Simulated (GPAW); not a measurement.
# STM contrast on 1T-TaSSe monolayer

Aim: Tersoff-Hamann images of 1T-TaSSe monolayer at several biases.

Method: GPAW, PAW setups; layer in a repeated cell with vacuum, relaxation of atoms and in-plane cell, in the first sound run; inputs show where later runs differ, in GPAW 26.7.0.

## Step 1: Starting point

The cell holds 3 atoms: 1 Se, 1 Ta and 1 S. Its edges and angles: a = 3.405 Å, b = 3.405 Å, c = 19.625 Å, α = 90.0°, β = 90.0°, γ = 120.0°. Vacuum lies along c.

Coordinates:

```cif
data_structure
_symmetry_space_group_name_H-M 'P 1'
_symmetry_Int_Tables_number 1
_cell_length_a 3.4050
_cell_length_b 3.4050
_cell_length_c 19.6245
_cell_angle_alpha 90.000
_cell_angle_beta 90.000
_cell_angle_gamma 120.000
_cell_volume 197.04
loop_
_atom_site_label
_atom_site_type_symbol
_atom_site_fract_x
_atom_site_fract_y
_atom_site_fract_z
_atom_site_occupancy
Se1 Se 0.66667 0.33333 0.40765 1
Ta2 Ta 0.00000 0.00000 0.50564 1
S3 S 0.33333 0.66667 0.59235 1
```

## Step 2: Relaxation

The atoms are relaxed first, since the surface dipole, and with it the work function, follows the positions of the outer layers.

run.py reads:

```python
import json
import numpy as np
from ase import Atoms
from ase.filters import FrechetCellFilter
from ase.optimize import BFGS
from gpaw import GPAW, PW

slab = Atoms(
    ['Se', 'Ta', 'S'],
    positions=[
        [1.70250, 0.98294, 8.00000],
        [0.00000, 0.00000, 9.92297],
        [-0.00000, 1.96588, 11.62454]],
    cell=[[3.405, 0.0, 0.0], [-1.7025, 2.94882, 0.0], [0.0, 0.0, 19.6245]],
    pbc=[True, True, True])

slab.calc = GPAW(mode=PW(600), xc='PBE', kpts={'size': (9, 9, 1), 'gamma': True},
                 occupations={'name': 'fermi-dirac', 'width': 0.05}, nbands='160%',
                 convergence={'density': 1e-05}, maxiter=200,
                 symmetry={'tolerance': 1e-3}, txt='slab.txt')
result = {}
# The in-plane cell is free; stress needs a cell that repeats along all three vectors
path = []
opt = BFGS(FrechetCellFilter(slab, mask=[1, 1, 0, 0, 0, 1]), maxstep=0.2)
opt.attach(lambda: path.append((slab.get_potential_energy(), slab.positions.tolist(), slab.get_forces().tolist())))
result['relaxed'] = bool(opt.run(fmax=0.02, steps=45))
result['path'] = path
result['cell'] = slab.cell.tolist()
print('in-plane lattice', slab.cell.cellpar().round(4)[[0, 1, 5]])
energy = slab.get_potential_energy()
fermi = slab.calc.get_fermi_level()
v = slab.calc.get_electrostatic_potential().mean((0, 1)) - fermi
n = slab.calc.get_pseudo_density().mean((0, 1))
L = slab.cell[2, 2]
z = np.arange(len(v)) * L / len(v)
low, high = slab.positions[:, 2].min(), slab.positions[:, 2].max()
below, above = np.interp([low - 5.8, high + 5.8], z, v)
slopes = [np.interp(x, z, np.gradient(v, z)) for x in (low - 5.8, high + 5.8)]
eps = np.array([[slab.calc.get_eigenvalues(k, s) for k in range(len(slab.calc.get_ibz_k_points()))]
                for s in range(slab.calc.get_number_of_spins())]) - fermi
top, bottom = eps[eps < 0].max(), eps[eps > 0].min()
dipole = slab.get_dipole_moment()[2]
print(f'energy {energy:.4f} eV, Fermi level {fermi:.4f} eV, dipole {dipole:.5f} e A')
print(f'potential 5.8 A off the faces, from the Fermi level: lower {below:.4f} eV, upper {above:.4f} eV')
print(f'slope of the potential there: lower {slopes[0]:.5f}, upper {slopes[1]:.5f} eV/A')
print(f'nearest levels on the mesh: {top:.4f} and {bottom:.4f} eV')
print('magnetic moment', round(slab.get_magnetic_moment(), 3))
result.update(energy=energy, fermi=fermi, dipole=dipole, below=below, above=above, slopes=slopes, edges=[top, bottom],
              z=z.tolist(), v=v.tolist(), n=n.tolist(), positions=slab.positions.tolist(),
              forces=slab.get_forces(apply_constraint=False).tolist(), moments=slab.get_magnetic_moments().tolist())
json.dump(result, open('result.json', 'w'))
```

On the command line:

```bash
OMP_NUM_THREADS=1 OPENBLAS_NUM_THREADS=1 python run.py
```

The log of the run:

```text
Step          Energy          fmax
BFGS:    0      -19.671665        2.362470
BFGS:    1      -19.835165        1.970210
BFGS:    2      -20.107616        0.968384
BFGS:    3      -20.142025        0.441074
BFGS:    4      -20.151526        0.418500
BFGS:    5      -20.194018        0.232880
BFGS:    6      -20.195819        0.103719
BFGS:    7      -20.196045        0.045438
BFGS:    8      -20.196119        0.001748
in-plane lattice [  3.4413   3.4413 120.    ]
energy -20.1886 eV, Fermi level -0.9862 eV, dipole -0.02910 e A
potential 5.8 A off the faces, from the Fermi level: lower 4.8551 eV, upper 4.9819 eV
slope of the potential there: lower -0.02621, upper -0.02621 eV/A
nearest levels on the mesh: -0.1580 and 0.0232 eV
magnetic moment 0.0
```

The job ended after 4.1 min (1 thread of Arm Neoverse V1, shared host; peak memory 0.32 GiB).

This step gave:

```yaml
dipole_along_the_normal: -0.02910 e·Å
levels_nearest_the_fermi_level_on_the_mesh: -0.1580, 0.02317 eV from the Fermi level
```

Electrostatic potential energy of an electron (without an applied field's), less the Fermi level, planar mean against z:

```tsv
z (Å)	electrostatic potential energy of an electron (without an applied field's), less the Fermi level, planar mean (eV)
0	4.92
1	4.89
2	4.87
3	4.84
4	4.81
5	4.78
6	4.70
7	3.49
8	-14.4
9	-5.31
10	-19.7
11	-9.05
12	-1.34
13	4.82
14	5.05
15	5.04
16	5.01
17	4.99
18	4.96
19	4.93
```

Table of pseudo valence density, planar mean by z:

z (Å), pseudo valence density, planar mean (e/Å³) and a bar:
```
        4       0.00 
        5       0.00 
        6       0.00 
        7       0.06 ##
        8       0.29 ########
        9       0.40 ###########
       10       1.11 ##############################
       11       0.46 #############
       12       0.27 #######
       13       0.02 
       14       0.00 
       15       0.00
```

The relaxation lowered the energy of the cell by 0.527 eV (energies extrapolated to zero smearing; the optimiser's log prints free energies). The largest force left on a free atom is 0.0017 eV/Å.

## Step 3: Plane waves, PBE

The work function is the vacuum plateau of the electrostatic potential less the Fermi level; a dipole layer lets the two faces have plateaus of their own.

This step: GPAW, PAW setups; slab in vacuum (GPAW 26.7.0).

The cell differs from the one that the last finished run ended in (c 19.625 → 19.186 Å).

run.py reads:

```python
import json
import numpy as np
from ase import Atoms
from ase.dft.stm import STM
from gpaw import GPAW, PW

slab = Atoms(
    ['Se', 'Ta', 'S'],
    positions=[
        [1.72066, 0.99342, 8.00000],
        [0.00000, -0.00000, 9.69884],
        [0.00000, 1.98684, 11.18643]],
    cell=[[3.44131, 0.0, 0.0], [-1.72066, 2.98027, 0.0], [0.0, 0.0, 19.1864]],
    pbc=[True, True, False])

slab.calc = GPAW(mode=PW(400), xc='PBE', kpts={'size': (9, 9, 1), 'gamma': True},
                 occupations={'name': 'fermi-dirac', 'width': 0.05}, nbands='160%',
                 convergence={'density': 1e-05}, maxiter=200,
                 poissonsolver={'dipolelayer': 'xy'},
                 symmetry={'tolerance': 1e-3}, txt='slab.txt')
result = {}
energy = slab.get_potential_energy()
fermi = slab.calc.get_fermi_level()
v = slab.calc.get_electrostatic_potential().mean((0, 1)) - fermi
n = slab.calc.get_pseudo_density().mean((0, 1))
L = slab.cell[2, 2]
z = np.arange(len(v)) * L / len(v)
low, high = slab.positions[:, 2].min(), slab.positions[:, 2].max()
below, above = np.interp([low - 5.8, high + 5.8], z, v)
slopes = [np.interp(x, z, np.gradient(v, z)) for x in (low - 5.8, high + 5.8)]
eps = np.array([[slab.calc.get_eigenvalues(k, s) for k in range(len(slab.calc.get_ibz_k_points()))]
                for s in range(slab.calc.get_number_of_spins())]) - fermi
top, bottom = eps[eps < 0].max(), eps[eps > 0].min()
dipole = slab.get_dipole_moment()[2]
print(f'energy {energy:.4f} eV, Fermi level {fermi:.4f} eV, dipole {dipole:.5f} e A')
print(f'potential 5.8 A off the faces, from the Fermi level: lower {below:.4f} eV, upper {above:.4f} eV')
print(f'slope of the potential there: lower {slopes[0]:.5f}, upper {slopes[1]:.5f} eV/A')
print(f'nearest levels on the mesh: {top:.4f} and {bottom:.4f} eV')
print('magnetic moment', round(slab.get_magnetic_moment(), 3))
result.update(energy=energy, fermi=fermi, dipole=dipole, below=below, above=above, slopes=slopes, edges=[top, bottom],
              z=z.tolist(), v=v.tolist(), n=n.tolist(), positions=slab.positions.tolist(),
              forces=slab.get_forces(apply_constraint=False).tolist(), moments=slab.get_magnetic_moments().tolist())

# Images need the states of the whole zone, up to time reversal
slab.calc = slab.calc.fixed_density(symmetry={'point_group': False}, txt='states.txt', nbands='250%',
                                    convergence={'bands': 'CBM+1.8'})
stm = STM(slab)
result['stm'] = []
for bias in [-2.0, -1.0, 1.5]:
    height = high + 3.0
    current = stm.get_averaged_current(bias, height)
    x, y, h = stm.scan(bias, current)
    i, f = divmod(height / L * stm.ldos.shape[2], 1)
    I = abs((1 - f) * stm.ldos[:, :, int(i)] + f * stm.ldos[:, :, int(i) + 1])
    print(f'bias {bias} V: mean current at 3.0 A {current:.4e}, corrugation {np.ptp(h):.4f} A')
    result['stm'].append(dict(bias=bias, current=current, h=(h - high).tolist(), I=I.tolist()))
json.dump(result, open('result.json', 'w'))
```

The log of the run:

```text
energy -20.1592 eV, Fermi level -0.8987 eV, dipole -0.02136 e A
potential 5.8 A off the faces, from the Fermi level: lower 4.7327 eV, upper 5.1107 eV
slope of the potential there: lower 0.00000, upper 0.00002 eV/A
nearest levels on the mesh: -0.1580 and 0.0231 eV
magnetic moment 0.0
bias -2.0 V: mean current at 3.0 A 2.2759e-05, corrugation 0.6691 A
bias -1.0 V: mean current at 3.0 A 1.4286e-05, corrugation 0.7979 A
bias 1.5 V: mean current at 3.0 A 9.1238e-05, corrugation 0.2921 A
```

It took 66 s on 1 thread; peak memory 0.32 GiB.

Numbers from this step:

```yaml
dipole_along_the_normal: -0.02136 e·Å
levels_nearest_the_fermi_level_on_the_mesh: -0.1580, 0.02312 eV from the Fermi level
upper_work_function: 5.111 eV
lower_work_function: 4.733 eV
corrugation_minus_2: 0.6691 Å
corrugation_minus_1: 0.7979 Å
corrugation_1p5: 0.2921 Å
```

Electrostatic potential energy of an electron (without an applied field's), less the Fermi level, planar mean against z:

```tsv
z (Å)	electrostatic potential energy of an electron (without an applied field's), less the Fermi level, planar mean (eV)
0.0	4.92
0.5	4.73
1.0	4.73
1.5	4.73
2.0	4.73
2.5	4.73
3.0	4.73
3.5	4.73
4.0	4.73
4.5	4.73
5.0	4.73
5.5	4.71
6.0	4.61
6.5	4.20
7.0	2.28
7.5	-5.59
8.0	-18.7
8.5	-7.93
9.0	-7.10
9.5	-18.1
10.0	-16.0
10.5	-7.15
11.0	-13.9
11.5	-8.62
12.0	1.78
12.5	4.44
13.0	4.98
13.5	5.08
14.0	5.10
14.5	5.11
15.0	5.11
15.5	5.11
16.0	5.11
16.5	5.11
17.0	5.11
17.5	5.11
18.0	5.11
18.5	5.11
19.0	5.02
```

The pseudo valence density, planar mean by z:

```tsv
z (Å)	pseudo valence density, planar mean (e/Å³)
0.00	0
0.64	0
1.28	0
1.92	0
2.56	1.7e-6
3.20	0
3.84	1.2e-5
4.48	5.9e-5
5.33	7.7e-4
5.97	0.00537
6.61	0.0381
7.25	0.220
7.89	0.233
8.53	0.431
9.17	0.529
9.81	1.10
10.45	0.470
11.09	0.390
11.72	0.297
12.36	0.0587
13.00	0.00746
13.64	9.5e-4
14.50	6.4e-5
15.14	9.4e-6
15.78	0
16.41	0
17.05	0
17.69	0
18.33	0
18.97	0
```

Tip height over the top atom over a1 and a2. Sample bias -2 V, constant current at the mean current 3.0 Å over the top atom.

Ten even steps from '_' (2.55 Å) to '@' (3.22 Å):
```
__..--++**####%%%%####**++--..__
::--++**##%%%%%%%%%%##**++--::..
--++**##%%@@@@@@@@%%##**++--::::
++**##%%@@@@@@@@@@%%##**++==--==
**##%%@@@@@@@@@@@@%%##**========
####%%@@@@@@@@@@%%####++======++
##%%%%@@@@@@@@%%%%##**++====++**
##%%%%@@@@@@%%%%##****++==++****
####%%%%%%%%####****++====++****
##############****++======++****
************++++++========++++++
++++++++++======================
--------========++++++++========
::..::::--====++******++====--::
____..::====++********++====::..
____::--++**##########**++--::__
```
Columns: a1 from 0 to 0.938; rows upwards: a2 from 0 to 0.938.

Local density of states summed over the bias window over a1 and a2. Sample bias -2 V, constant height 3.0 Å over the top atom.

Ten even steps from '_' (0.88 × 1e-5 arbitrary) to '@' (4.50 × 1e-5 arbitrary):
```
____..::--==++****++==--::..____
__..::--++**######**++--::..____
..::--++**%%%%%%%%**++--::..____
::--++**%%@@@@@@%%**++--::......
--==**%%@@@@@@@@%%**==--::....::
==++##%%@@@@@@%%##++==--::::::--
==**##%%@@@@%%##**==--::::::::--
++**##%%%%%%##**++==--::::::--==
==++********++====--::::::::--==
====++++++====----::::::::::----
--------------::::::::::::::::--
::::::::::::::::::::::::::::::::
............::::::::::::::::....
________....::::------::::....__
________..::----====----::..____
______..::--====++====--::..____
```
Columns: a1 from 0 to 0.938; rows upwards: a2 from 0 to 0.938.

Tip height over the top atom over a1 and a2. Sample bias -1 V, constant current at the mean current 3.0 Å over the top atom.

Ten even steps from '_' (2.43 Å) to '@' (3.23 Å):
```
__::==++**##%%%%%%%%##**++==::__
::==++**##%%@@@@@@%%##**++==::..
==++**##%%@@@@@@@@%%##**++==----
++**##%%@@@@@@@@@@%%##**++======
**##%%@@@@@@@@@@@@%%##**++++++++
##%%@@@@@@@@@@@@@@%%##**++++++**
##%%@@@@@@@@@@@@%%####**++++**##
%%%%@@@@@@@@@@%%%%##****++****##
##%%%%%%%%%%%%####************##
################******++******##
********************++++********
++++++++++++++++++******++++++++
==========++++++********++++++==
::::::--==++++**********++++==--
____..--==++**########**++==--..
____::==++**####%%####**++==::__
```
Columns: a1 from 0 to 0.938; rows upwards: a2 from 0 to 0.938.

Local density of states summed over the bias window over a1 and a2. Sample bias -1 V, constant height 3.0 Å over the top atom.

Ten even steps from '0' (0.44 × 1e-5 arbitrary) to '9' (2.90 × 1e-5 arbitrary):
```
0012345665432100
0123567776532100
1235688886532100
2356899986532111
3468999986432222
4578999875432223
5678998765432234
5678887654332334
5566665543322334
4455544433323334
3333333332222333
2222222222322222
1111122233332221
0000122333332210
0000123444432100
0001234555432100
```
Columns: a1 from 0 to 0.938; rows upwards: a2 from 0 to 0.938.

Tip height over the top atom over a1 and a2. Sample bias 1.5 V, constant current at the mean current 3.0 Å over the top atom.

Values in Å, 16 rows by 16 columns:
```
2.85 2.87 2.91 2.96 3.00 3.03 3.05 3.06 3.06 3.05 3.03 3.00 2.96 2.91 2.87 2.85
2.88 2.91 2.96 3.00 3.04 3.07 3.08 3.09 3.08 3.07 3.04 3.00 2.96 2.91 2.88 2.87
2.91 2.96 3.00 3.04 3.07 3.10 3.11 3.11 3.10 3.07 3.04 3.00 2.96 2.91 2.89 2.89
2.95 3.00 3.04 3.07 3.10 3.12 3.13 3.12 3.10 3.07 3.04 3.00 2.95 2.92 2.90 2.92
2.99 3.03 3.07 3.10 3.12 3.14 3.14 3.12 3.10 3.07 3.03 2.99 2.95 2.92 2.92 2.95
3.01 3.05 3.08 3.11 3.13 3.14 3.13 3.11 3.08 3.05 3.01 2.97 2.94 2.92 2.94 2.97
3.03 3.06 3.09 3.11 3.12 3.12 3.11 3.09 3.06 3.03 2.99 2.96 2.93 2.93 2.96 2.99
3.04 3.06 3.08 3.10 3.10 3.10 3.08 3.06 3.04 3.00 2.97 2.94 2.93 2.94 2.97 3.00
3.03 3.05 3.07 3.07 3.07 3.07 3.05 3.03 3.00 2.97 2.94 2.93 2.93 2.94 2.97 3.00
3.01 3.03 3.04 3.04 3.04 3.03 3.01 2.99 2.97 2.94 2.92 2.92 2.92 2.94 2.97 2.99
2.99 3.00 3.00 3.00 3.00 2.99 2.97 2.96 2.94 2.93 2.92 2.92 2.93 2.94 2.96 2.97
2.95 2.96 2.96 2.96 2.95 2.95 2.94 2.93 2.93 2.93 2.92 2.93 2.93 2.93 2.94 2.95
2.91 2.91 2.91 2.91 2.92 2.92 2.92 2.93 2.94 2.94 2.94 2.94 2.93 2.92 2.92 2.92
2.88 2.87 2.88 2.89 2.90 2.92 2.94 2.96 2.97 2.97 2.97 2.96 2.94 2.92 2.90 2.89
2.85 2.85 2.87 2.89 2.92 2.95 2.97 2.99 3.00 3.00 2.99 2.97 2.95 2.92 2.89 2.87
2.85 2.85 2.88 2.91 2.95 2.99 3.01 3.03 3.04 3.03 3.01 2.99 2.95 2.91 2.88 2.85
```
Columns: a1 from 0 to 0.938; rows upwards: a2 from 0 to 0.938.

Local density of states summed over the bias window over a1 and a2. Sample bias 1.5 V, constant height 3.0 Å over the top atom.

Values in units of 1e-4 arbitrary, 16 rows by 16 columns:
```
0.7 0.7 0.8 0.8 0.9 1.0 1.0 1.1 1.1 1.0 1.0 0.9 0.8 0.8 0.7 0.7
0.7 0.8 0.8 0.9 1.0 1.1 1.1 1.1 1.1 1.1 1.0 0.9 0.8 0.8 0.7 0.7
0.8 0.8 0.9 1.0 1.1 1.2 1.2 1.2 1.2 1.1 1.0 0.9 0.8 0.8 0.7 0.7
0.8 0.9 1.0 1.1 1.2 1.2 1.3 1.2 1.2 1.1 1.0 0.9 0.8 0.8 0.8 0.8
0.9 1.0 1.1 1.2 1.2 1.3 1.3 1.2 1.2 1.1 1.0 0.9 0.8 0.8 0.8 0.8
0.9 1.0 1.1 1.2 1.3 1.3 1.3 1.2 1.1 1.0 0.9 0.9 0.8 0.8 0.8 0.9
1.0 1.1 1.1 1.2 1.2 1.2 1.2 1.1 1.1 1.0 0.9 0.8 0.8 0.8 0.8 0.9
1.0 1.1 1.1 1.2 1.2 1.2 1.1 1.1 1.0 0.9 0.9 0.8 0.8 0.8 0.9 0.9
1.0 1.0 1.1 1.1 1.1 1.1 1.0 1.0 0.9 0.9 0.8 0.8 0.8 0.8 0.9 0.9
0.9 1.0 1.0 1.0 1.0 1.0 0.9 0.9 0.9 0.8 0.8 0.8 0.8 0.8 0.9 0.9
0.9 0.9 0.9 0.9 0.9 0.9 0.9 0.8 0.8 0.8 0.8 0.8 0.8 0.8 0.8 0.9
0.8 0.8 0.8 0.8 0.8 0.8 0.8 0.8 0.8 0.8 0.8 0.8 0.8 0.8 0.8 0.8
0.8 0.8 0.8 0.8 0.8 0.8 0.8 0.8 0.8 0.8 0.8 0.8 0.8 0.8 0.8 0.8
0.7 0.7 0.7 0.7 0.8 0.8 0.8 0.8 0.9 0.9 0.9 0.8 0.8 0.8 0.8 0.7
0.7 0.7 0.7 0.7 0.8 0.8 0.9 0.9 0.9 0.9 0.9 0.9 0.8 0.8 0.7 0.7
0.7 0.7 0.7 0.8 0.8 0.9 0.9 1.0 1.0 1.0 0.9 0.9 0.8 0.8 0.7 0.7
```
Columns: a1 from 0 to 0.938; rows upwards: a2 from 0 to 0.938.

The potential is flat to 2.4e-5 eV/Å where it is read, so the vacuum is wide enough.

## Step 4: A changed run

One more run, with changed settings.

Edit run.py of step 3 so:

```diff
@@ -3,3 +3,2 @@
 from ase import Atoms
-from ase.dft.stm import STM
 from gpaw import GPAW, PW
@@ -17,3 +16,3 @@
                  occupations={'name': 'fermi-dirac', 'width': 0.05}, nbands='160%',
-                 convergence={'density': 1e-05}, maxiter=200,
+                 convergence={'density': 1e-05}, maxiter=3,
                  poissonsolver={'dipolelayer': 'xy'},
@@ -42,16 +41,2 @@
               forces=slab.get_forces(apply_constraint=False).tolist(), moments=slab.get_magnetic_moments().tolist())
-
-# Images need the states of the whole zone, up to time reversal
-slab.calc = slab.calc.fixed_density(symmetry={'point_group': False}, txt='states.txt', nbands='250%',
-                                    convergence={'bands': 'CBM+1.8'})
-stm = STM(slab)
-result['stm'] = []
-for bias in [-2.0, -1.0, 1.5]:
-    height = high + 3.0
-    current = stm.get_averaged_current(bias, height)
-    x, y, h = stm.scan(bias, current)
-    i, f = divmod(height / L * stm.ldos.shape[2], 1)
-    I = abs((1 - f) * stm.ldos[:, :, int(i)] + f * stm.ldos[:, :, int(i) + 1])
-    print(f'bias {bias} V: mean current at 3.0 A {current:.4e}, corrugation {np.ptp(h):.4f} A')
-    result['stm'].append(dict(bias=bias, current=current, h=(h - high).tolist(), I=I.tolist()))
 json.dump(result, open('result.json', 'w'))
```

The log of the run:

```text
gpaw.KohnShamConvergenceError
```

Elapsed: 5 s, on 1 thread; peak memory 0.18 GiB.

The run stopped without converging, so none of its numbers is a property of the system.

The fault put into the input: too few SCF iterations (maxiter = 3).

## Step 5: Results

```
work function, upper and lower face : 5.111 and 4.733 eV
dipole along the normal             : -0.0214 e Å
corrugation at -2 V                 : 0.669 Å
corrugation at -1 V                 : 0.798 Å
corrugation at 1.5 V                : 0.292 Å
```

In words: The corrugation at constant current is largest at -1 V, where the tip height varies by 0.80 Å over the cell. Negative sample bias images filled states, positive bias empty ones. The two faces differ by 0.38 eV, the step that the slab's dipole makes (e p/(ε0 A) gives 0.38 eV), so the dipole layer is needed. The images are of Tersoff-Hamann type: an s-wave tip, no tip-sample forces, heights closer than in a microscope. The relaxation of atoms and cell ran in a fully periodic cell without the dipole layer, so the atoms of this polar layer felt a small spurious field. The cell holds an odd number of electrons, so without spin polarisation it must come out metallic and without a moment, whatever its true state. The layer's cell and atoms come from the relaxation; spin-orbit coupling and temperature are left out.

[Logs are printed without paths, hosts, clocks, repeated set-up lines and the standing remarks that a program may print on its own settings, such as how far it seeks lower states.]

[Hosts, paths, dates, database ids (printed as entryN), source tags and the programs' standing remarks are cut or masked in the printed files.]
